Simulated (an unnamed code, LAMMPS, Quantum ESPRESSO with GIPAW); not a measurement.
# Si15F4O28: from melt to NMR spectrum

Which local units give which NMR lines? A small periodic model is made and every site computed. The system is an amorphous fluorine-doped silica of 47 atoms, Si15F4O28.

## (1) A classical quench

A disordered network takes many picoseconds of dynamics to form, which is cheap only with a classical potential.

14 SiO2 and 1 SiF4 are placed at random in a cube, melted at 2200 K and cooled at 10 K/ps under a pair potential with partial charges, then annealed from 600 K and put through a short minimisation. The parameters are a working set for making starting structures, not a validated force field for this composition.

File glass.data:

```
glass

47 atoms
3 atom types

0 8.9001 xlo xhi
0 8.9001 ylo yhi
0 8.9001 zlo zhi

Masses

1 28.085 # Si
2 18.998 # F
3 15.999 # O

Atoms # charge

1 1 2.4000 7.3195 1.8579 6.8798
2 1 2.4000 4.4398 2.2584 1.9149
3 1 2.4000 0.4989 8.8579 3.4385
4 1 2.4000 2.2434 7.1483 0.2904
5 1 2.4000 1.9781 0.1044 7.4658
6 1 2.4000 4.9190 6.6815 2.2705
7 1 2.4000 1.8150 5.4787 5.1877
8 1 2.4000 3.6795 3.2396 8.3656
9 1 2.4000 6.9662 5.4350 3.9323
10 1 2.4000 0.0484 6.1313 5.6527
11 1 2.4000 7.8052 2.8188 4.0584
12 1 2.4000 3.6666 1.2222 4.4501
13 1 2.4000 2.8884 7.2044 3.7169
14 1 2.4000 8.8199 1.3374 5.7767
15 1 2.4000 7.7177 8.4356 7.9335
16 2 -0.6000 6.1260 1.9636 2.3319
17 2 -0.6000 3.8181 8.6680 2.0098
18 2 -0.6000 3.6634 1.9542 6.6471
19 2 -0.6000 7.2218 5.7369 6.1940
20 3 -1.2000 3.9348 5.1582 6.8395
21 3 -1.2000 2.2292 3.6537 1.4882
22 3 -1.2000 0.0601 6.6306 7.7686
23 3 -1.2000 4.9547 2.9718 4.8791
24 3 -1.2000 7.2736 6.0672 7.9959
[... 20 lines left out ...]
45 3 -1.2000 6.4544 1.1421 4.2983
46 3 -1.2000 2.5149 5.6935 1.8272
47 3 -1.2000 8.0837 3.7867 8.5356
```

File in.glass:

```
units metal
atom_style charge
boundary p p p
read_data glass.data
pair_style hybrid/overlay coul/dsf 0.25 8.0 pedone 5.5
pair_coeff * * coul/dsf
pair_coeff 1 1 pedone 0 1 1 20 # Si-Si
pair_coeff 1 2 pedone 0.272443 2.0067 2.02 1 # Si-F
pair_coeff 1 3 pedone 0.340554 2.0067 2.1 1 # Si-O
pair_coeff 2 2 pedone 0.042395 1.379316 3.404836 22 # F-F
pair_coeff 2 3 pedone 0.042395 1.379316 3.51014 22 # F-O
pair_coeff 3 3 pedone 0.042395 1.379316 3.618701 22 # O-O
neigh_modify every 1 delay 0 check yes one 4000
minimize 1e-6 1e-6 300 3000
reset_timestep 0
timestep 0.001
velocity all create 2200 5362 mom yes rot yes
thermo_style custom step temp pe press vol density
thermo 5000
fix 1 all nvt temp 2200 2200 0.1
run 20000
unfix 1
timestep 0.002
thermo 7916
dump 1 all custom 19000 quench.dump id type xs ys zs
dump_modify 1 sort id
fix 2 all nvt temp 2200 300 0.1
run 95000
unfix 2
undump 1
thermo 2500
fix 3 all npt temp 600 300 0.1 iso 1.0 1.0 1.0
run 15000
unfix 3
fix 4 all box/relax iso 0.0
minimize 1e-10 1e-8 2000 20000
write_dump all custom final.dump id type xs ys zs modify sort id
```

Run with:

```console
lmp -in in.glass -log none -nocite
```

Numbers of over 12 decimals in the logs are rounded to 6 here.

The program printed:

```text
LAMMPS
  orthogonal box = (0 0 0) to (8.9001 8.9001 8.9001)
  47 atoms
   Step          Temp          E_pair         E_mol          TotEng         Press
         0   0             -339.34524      0             -339.34524      154834.16
        97   0             -778.66544      0             -778.66544     -10386.154
Minimization stats:
  Stopping criterion = linesearch alpha is zero
  Energy initial, next-to-last, final =
     -339.345242224371  -778.665435654118  -778.665435654118
   Step          Temp          PotEng         Press          Volume        Density
         0   2200          -778.66544      9432.7484      704.99276      2.2264146
      5000   2613.8825     -773.03255     -4010.7484      704.99276      2.2264146
     10000   2182.0766     -771.48212      21825.272      704.99276      2.2264146
     15000   2161.9408     -770.9192      -3778.0987      704.99276      2.2264146
     20000   2267.009      -772.14773     -4936.1293      704.99276      2.2264146
   Step          Temp          PotEng         Press          Volume        Density
     20000   2267.009      -772.14773     -4936.1293      704.99276      2.2264146
     23748   2113.5519     -772.57677      634.97748      704.99276      2.2264146
     31664   1701.2764     -774.8631       26555.664      704.99276      2.2264146
     39580   1747.5444     -772.27899     -32749.411      704.99276      2.2264146
     47496   1481.2143     -775.59417      28701.843      704.99276      2.2264146
     55412   1239.5336     -776.97427     -691.83001      704.99276      2.2264146
     63328   1449.9627     -777.36397      4823.0409      704.99276      2.2264146
     71244   1094.4047     -780.51177     -28946.961      704.99276      2.2264146
     79160   982.29603     -780.84976     -272.84717      704.99276      2.2264146
     87076   936.86377     -782.07483     -48968.969      704.99276      2.2264146
     94992   796.50536     -781.65448     -40258.988      704.99276      2.2264146
    102908   497.60345     -784.1528      -16457.048      704.99276      2.2264146
    110824   404.12581     -784.30876     -22395.059      704.99276      2.2264146
    115000   325.9212      -784.92224     -22269.391      704.99276      2.2264146
   Step          Temp          PotEng         Press          Volume        Density
    115000   325.9212      -784.92224     -22269.391      704.99276      2.2264146
    117500   580.22873     -784.39846     -19045.076      655.72013      2.3937135
    120000   630.86184     -784.88342     -9416.6346      645.06171      2.4332651
    122500   485.09494     -784.36275     -24205.918      660.24317      2.3773152
    125000   417.32033     -784.82025     -12825.934      658.679        2.3829607
    127500   331.72913     -785.18456      5985.5391      649.73303      2.4157709
    130000   317.92126     -785.61661     -113.10564      638.6175       2.4578189
WARNING: Energy due to 1 extra global DOFs will be included in minimizer energies
   Step          Temp          PotEng         Press          Volume        Density
    130000   317.92126     -785.61661     -113.10564      638.6175       2.4578189
    130061   317.92126     -786.6468       3425.189       635.88528      2.4683794
Minimization stats:
  Stopping criterion = energy tolerance
  Energy initial, next-to-last, final =
     -785.616610179811  -786.646798517134  -786.646798560387
```

## (2) DFT relaxation

Shieldings move by ppm for hundredths of an ångström, so the atoms must first be relaxed by DFT. Cell and atoms are free.

This step: DFT, PBE, plane waves, PAW, scalar-relativistic, relaxation; PAW set soft_1 (unnamed code).

File input.yaml:

```yaml
crystal:
  lattice:
    - [8.5992305163, 0.0, 0.0]
    - [0.0, 8.5992305163, 0.0]
    - [0.0, 0.0, 8.5992305163]
  atoms:
    - { symbol: Si, position: [0.765293, 0.342377, 0.945655] }
    - { symbol: Si, position: [0.270118, 0.318586, 0.345045] }
    - { symbol: Si, position: [0.936015, 0.081953, 0.082631] }
    - { symbol: Si, position: [0.142225, 0.814806, 0.146361] }
    - { symbol: Si, position: [0.350757, 0.895063, 0.868664] }
    - { symbol: Si, position: [0.685015, 0.9138, 0.268502] }
    - { symbol: Si, position: [0.533087, 0.652124, 0.673735] }
    - { symbol: Si, position: [0.436404, 0.203839, 0.027616] }
    - { symbol: Si, position: [0.808781, 0.629511, 0.132019] }
    - { symbol: Si, position: [0.065602, 0.601234, 0.656375] }
    - { symbol: Si, position: [0.91906, 0.398197, 0.382568] }
    - { symbol: Si, position: [0.303525, 0.366489, 0.718604] }
    - { symbol: Si, position: [0.335255, 0.668267, 0.413997] }
    - { symbol: Si, position: [0.781562, 0.173388, 0.615029] }
    - { symbol: Si, position: [0.011957, 0.937107, 0.754935] }
    - { symbol: F, position: [0.799542, 0.855677, 0.408388] }
    - { symbol: F, position: [0.524971, 0.984356, 0.31321] }
    - { symbol: F, position: [0.604022, 0.09585, 0.622595] }
    - { symbol: F, position: [0.710853, 0.626589, 0.682892] }
    - { symbol: O, position: [0.342229, 0.273508, 0.875536] }
    - { symbol: O, position: [0.35579, 0.244132, 0.194851] }
    - { symbol: O, position: [0.002385, 0.756066, 0.725249] }
    - { symbol: O, position: [0.448852, 0.489615, 0.705559] }
    - { symbol: O, position: [0.927524, 0.981924, 0.920887] }
    - { symbol: O, position: [0.473069, 0.789216, 0.781149] }
    - { symbol: O, position: [0.499927, 0.702676, 0.49301] }
    - { symbol: O, position: [0.775526, 0.525164, 0.983215] }
    - { symbol: O, position: [0.981032, 0.508696, 0.519575] }
    - { symbol: O, position: [0.227994, 0.673565, 0.568209] }
    - { symbol: O, position: [0.915671, 0.256128, 0.0262] }
    - { symbol: O, position: [0.242167, 0.791727, 0.989124] }
    - { symbol: O, position: [0.611089, 0.272748, 0.023511] }
    - { symbol: O, position: [0.082474, 0.996264, 0.15967] }
    - { symbol: O, position: [0.790408, 0.040785, 0.193225] }
    - { symbol: O, position: [0.816518, 0.500785, 0.269083] }
    - { symbol: O, position: [0.978355, 0.714513, 0.138727] }
    - { symbol: O, position: [0.333176, 0.496789, 0.341996] }
    - { symbol: O, position: [0.202248, 0.975673, 0.77061] }
    - { symbol: O, position: [0.438494, 0.022547, 0.975073] }
    - { symbol: O, position: [0.678985, 0.764564, 0.164234] }
    - { symbol: O, position: [0.90996, 0.042553, 0.640787] }
    - { symbol: O, position: [0.083798, 0.328206, 0.323432] }
    - { symbol: O, position: [0.292843, 0.292761, 0.542691] }
    - { symbol: O, position: [0.146569, 0.469023, 0.755857] }
    - { symbol: O, position: [0.816349, 0.263314, 0.462168] }
    - { symbol: O, position: [0.248889, 0.769319, 0.287463] }
    - { symbol: O, position: [0.770986, 0.286024, 0.765521] }
  symmetry: { detect: false }
kpoints:
  mp_grid: { grid: [2, 2, 2] }
scf:
  occupations: { method: fermi_dirac, width: 0.05 }
hamiltonian:
  xc: pbe
  pseudopotentials: { kind: paw, paw: { folder: soft_1 } }
output:
  forces: true
  stress: true
relax:
  f_tol: 0.04
  max_steps: 100
  escape_saddle: false
  cell: { stress_tol: 0.4, fix: [] }
```

Run with:

```console
dft run input.yaml --threads 4 --pin off --max-ram 16384MiB --backend cpu --events-out ev --progress --plain --runs-dir out
```

The program printed:

```text
Engine: dft, aarch64-unknown-linux-gnu
Pseudopotentials: kind: paw
Pseudopotential: Si, paw, valence charge 4, recommended cutoff 420 eV (normal), soft_1/Si.paw
Pseudopotential: F, paw, valence charge 7, recommended cutoff 420 eV (normal), soft_1/F.paw
Pseudopotential: O, paw, valence charge 6, recommended cutoff 420 eV (normal), soft_1/O.paw
Functional definition: PBE
  parameter kappa = 0.804
  parameter beta = 0.066725
  exchange = pbe_x(kappa = kappa, mu = beta*pi^2/3)
  correlation = pbe_c(beta = beta)
Crystal: 47 atoms, lattice volume = 635.885 Å³
Basis set: ecut = 420 eV, 12533 PW (Γ), exchange–correlation on 120×120×120 points (8 copies of the dense FFT grid, shifted against one another)
Bands: 175, of which v1, the nominal top of the filled ones, is band 128 counted from 1 (127 counted from 0)
Symmetry: 1 space group operations
k-points: 8
Non-local potential: Si, projectors of the file, l = 0: 2, l = 1: 2, l = 2: 1
Non-local potential: F, projectors of the file, l = 0: 2, l = 1: 2, l = 2: 1
Non-local potential: O, projectors of the file, l = 0: 2, l = 1: 2, l = 2: 1
PAW form: soft (Blöchl's): semilocal exchange-correlation on the pseudo side does not see the compensation charge
PAW one-centre angular grid: Si, 110 points (default); XC on 64 Gauss nodes
PAW one-centre angular grid: F, 110 points (default); XC on 64 Gauss nodes
PAW one-centre angular grid: O, 110 points (default); XC on 64 Gauss nodes
Initial density: superposition of atomic densities (chi_scale 0.1, normalization cell, long waves kept (reshape's long-wave potential 0.99 eV rms))
Initial wavefunctions: pseudopotential atomic-orbital guess
Functional: x = pbe(κ = 0.804, μ = 0.219515), c = pbe(β = 0.066725)
SCF iter   1: F=—  HF=-28744.000887 eV  |F-HF|=—  |Δ(HF+E_count)|=         —  Δρ=1.45e-1  dr2=1.29e2  ethr=3.10e-3  ⟨swp⟩=6.0  Hψ=6276  notcnv=0  defer=180
preconditioner: auto → Resta (q_TF=auto, 2.344 Å⁻¹)  ε∞=2.8  [insulator: Δε(μ)=1.616 eV  Ē_g=17.178 eV  σ=0.050 eV  W_gap=1.00  n_scr=146 (ndim 8)  ℏωp=23.1 eV  f_vac=0.101  D(μ)=0.00/eV (n_scr^D=0)  ε∞_Penn≈2.8]
SCF iter   2: F=—  HF=-28707.027916 eV  |F-HF|=—  |Δ(HF+E_count)|=    3.70e1  Δρ=4.91e-2  dr2=1.03e1  ethr=3.10e-3  ⟨swp⟩=4.0  Hψ=3515  notcnv=0  defer=321
SCF iter   3: F=—  HF=-28705.035361 eV  |F-HF|=—  |Δ(HF+E_count)|=    1.99e0  Δρ=2.30e-2  dr2=3.10e0  ethr=3.10e-3  ⟨swp⟩=2.2  Hψ=2673  notcnv=0  defer=329
SCF iter   4: F=—  HF=-28704.484188 eV  |F-HF|=—  |Δ(HF+E_count)|=   5.51e-1  Δρ=1.06e-2  dr2=4.89e-1  ethr=1.21e-3  ⟨swp⟩=4.2  Hψ=2307  notcnv=0  defer=330
SCF iter   5: F=—  HF=-28704.380088 eV  |F-HF|=—  |Δ(HF+E_count)|=   1.04e-1  Δρ=2.19e-3  dr2=3.05e-2  ethr=1.91e-4  ⟨swp⟩=3.0  Hψ=2699  notcnv=0  defer=330
SCF iter   6: F=—  HF=-28704.393810 eV  |F-HF|=—  |Δ(HF+E_count)|=   1.37e-2  Δρ=7.89e-4  dr2=2.94e-3  ethr=1.19e-5  ⟨swp⟩=2.2  Hψ=2118  notcnv=0  defer=330
SCF iter   7: F=—  HF=-28704.393952 eV  |F-HF|=—  |Δ(HF+E_count)|=   1.42e-4  Δρ=3.23e-4  dr2=4.78e-4  ethr=1.15e-6  ⟨swp⟩=2.0  Hψ=2078  notcnv=0  defer=330
SCF iter   8: F=—  HF=-28704.394025 eV  |F-HF|=—  |Δ(HF+E_count)|=   7.28e-5  Δρ=5.87e-5  dr2=2.34e-5  ethr=1.87e-7  ⟨swp⟩=2.0  Hψ=2011  notcnv=0  defer=330
SCF iter   9: F=—  HF=-28704.394146 eV  |F-HF|=—  |Δ(HF+E_count)|=   1.21e-4  Δρ=3.68e-5  dr2=5.91e-6  ethr=9.12e-9  ⟨swp⟩=2.0  Hψ=2377  notcnv=0  defer=330
SCF iter  10: F=—  HF=-28704.394146 eV  |F-HF|=—  |Δ(HF+E_count)|=   2.44e-7  Δρ=8.23e-6  dr2=4.14e-7  ethr=2.31e-9  ⟨swp⟩=2.0  Hψ=2106  notcnv=0  defer=330
SCF iter  11: F=-28704.394147 eV  HF=-28704.394147 eV  |F-HF|=5.93e-10  |Δ(HF+E_count)|=   3.98e-7  Δρ=2.94e-6  dr2=4.63e-8  ethr=3.91e-11  ⟨swp⟩=5.0  Hψ=5005  notcnv=0
SCF 1 converged in 11 iterations: F = -28704.394147 eV  dr2 = 4.63e-8
[... from here on, the SCF cycles and remarks between the steps are left out, and one step in 2 is shown ...]
[...]
E_nonlocal   = 2136.361292
  E_hartree    = 7873.807058
  E_xc         = -3173.167945
  E_vxc        = -3688.106300  (∫ρ·V_xc dr)
  E_paw        = -13080.586770  (= ΣΔE_a)
  E_vpaw       = -1568.329398  (= ΣTr[D̂ρ^β])
  E_aug_tail   = 0.025980  (compensation charges beyond the density's cutoff)
  E_ewald      = -8218.303137
  E_smearing   = -0.000000  (= −TS)
  E_closure    = -0.000000  (closes the sum)
  Σ components = -28708.778565   (vs F -28708.778565, Δ=0.00e0)
--- Forces (eV/Å), atoms counted from 1 ---
  atom   1  Si     0.00027561     0.00299063    -0.00296140
  atom   2  Si     0.00781628    -0.00807370     0.00299358
  atom   3  Si    -0.00250525     0.00244283    -0.00130315
  atom   4  Si    -0.00547834     0.00061041    -0.00214290
  atom   5  Si     0.01048965     0.00079553     0.00226730
  atom   6  Si    -0.01130366    -0.00245562     0.00441818
  atom   7  Si     0.00067952    -0.00677821    -0.00147725
  atom   8  Si    -0.00465310     0.00972668     0.00943503
  atom   9  Si    -0.00440139    -0.00714538    -0.00169206
  atom  10  Si    -0.00444971    -0.00883737     0.00452751
  atom  11  Si    -0.00275493    -0.00374283    -0.00241388
  atom  12  Si     0.00780322    -0.00380828     0.00470482
  atom  13  Si     0.01372545    -0.00056290    -0.00343267
  atom  14  Si    -0.00547049     0.00377574     0.00315957
[...]
atom  43  O     -0.00236165     0.00079815    -0.00417958
  atom  44  O     -0.00098660     0.00393035    -0.00005099
  atom  45  O      0.00316307    -0.00028667    -0.00248469
  atom  46  O      0.00141848    -0.00245145     0.00012302
  atom  47  O     -0.00192215    -0.00477774    -0.00203284
  max |Σ_I F_I| component: 3.32e-5 eV/Å
--- Stress (GPa, compression-positive) ---
        0.076843      -0.059671      -0.008492
       -0.059672       0.075345      -0.028126
       -0.008485      -0.028120      -0.047099
  P = ⅓ Tr σ = 0.0350 GPa (0.350 kbar)
--- Relaxed structure (21 steps of the walk, 20 accepted, 2 SCFs on fresh bases) ---
  F+E_penalty+E_count = -28708.77856476 eV   max|allowed force component| = 1.372e-2 eV/Å   (the final SCF, on the basis selected at the relaxed cell)
  cell:  # Å, volume = 711.8956 Å³
    - [9.134762, -0.218114, -0.045182]
    - [-0.218114, 9.276856, -0.262957]
    - [-0.045182, -0.262957, 8.413215]
  atoms:
    - { symbol: Si, position: [0.783829, 0.285846, 0.954736] }
    - { symbol: Si, position: [0.298871, 0.393021, 0.352017] }
    - { symbol: Si, position: [0.886489, 0.018770, 0.085777] }
    - { symbol: Si, position: [0.120890, 0.822223, 0.162448] }
    - { symbol: Si, position: [0.300726, 0.947956, 0.892687] }
    - { symbol: Si, position: [0.676806, 0.804726, 0.217097] }
    - { symbol: Si, position: [0.503581, 0.744480, 0.692526] }
    - { symbol: Si, position: [0.433937, 0.256604, 0.022350] }
    - { symbol: Si, position: [0.874377, 0.563042, 0.127622] }
    - { symbol: Si, position: [0.073387, 0.599913, 0.662819] }
    - { symbol: Si, position: [0.956517, 0.383540, 0.411961] }
    - { symbol: Si, position: [0.337729, 0.446205, 0.728750] }
    - { symbol: Si, position: [0.308788, 0.709122, 0.411888] }
    - { symbol: Si, position: [0.817284, 0.134036, 0.600509] }
    - { symbol: Si, position: [0.000228835, 0.914973, 0.752634] }
    - { symbol: F, position: [0.729715, 0.793652, 0.395507] }
    - { symbol: F, position: [0.504182, 0.798223, 0.195882] }
    - { symbol: F, position: [0.656152, 0.074658, 0.549557] }
    - { symbol: F, position: [0.675952, 0.763414, 0.711743] }
    - { symbol: O, position: [0.372278, 0.341322, 0.871462] }
    - { symbol: O, position: [0.379451, 0.302692, 0.205151] }
    - { symbol: O, position: [-0.00636481, 0.738416, 0.741090] }
    - { symbol: O, position: [0.459130, 0.581605, 0.741218] }
    - { symbol: O, position: [0.901890, 0.947609, 0.908154] }
    - { symbol: O, position: [0.435594, 0.868608, 0.807991] }
    - { symbol: O, position: [0.454624, 0.770535, 0.510299] }
    - { symbol: O, position: [0.857079, 0.451027, 0.970182] }
    - { symbol: O, position: [0.953465, 0.489122, 0.573459] }
    - { symbol: O, position: [0.185916, 0.667449, 0.538850] }
    - { symbol: O, position: [0.881323, 0.192327, 0.074105] }
    - { symbol: O, position: [0.220425, 0.832996, 1.005588] }
    - { symbol: O, position: [0.613210, 0.274231, 0.012897] }
    - { symbol: O, position: [0.021013, 0.963767, 0.192187] }
[...]
- { symbol: O, position: [0.345134, 0.371881, 0.542533] }
    - { symbol: O, position: [0.174875, 0.504890, 0.774727] }
    - { symbol: O, position: [0.875899, 0.231586, 0.457628] }
    - { symbol: O, position: [0.233942, 0.829669, 0.311936] }
    - { symbol: O, position: [0.801867, 0.226312, 0.769953] }
[key lines of the parts left out:]
SCF converged after 4 iterations
Free energy (F): -28708.778565 eV
Fermi energy:    3.438374 eV
```

Run time: 6.5 min. Hardware: 4 threads of Arm Neoverse V1, shared host; peak memory 2.7 GiB; 25 min of CPU time.

(Part 1 of 3 ends here.)

[Banner, clock, file and message-heading lines were taken out of the pw.x and gipaw.x logs.]

[Logs are printed without paths, hosts, clocks, repeated set-up lines and the standing remarks that a program may print on its own settings, such as how far it seeks lower states.]

[Hosts, paths, dates, database ids (printed as entryN), source tags and the programs' standing remarks are cut or masked in the printed files.]

[Where a shifted k mesh is named, it is that of the shielding runs; field gradients and relaxations by the unnamed code can have run on the unshifted mesh.]

[This study's Quantum ESPRESSO runs used a patched development version (8.0dev).]
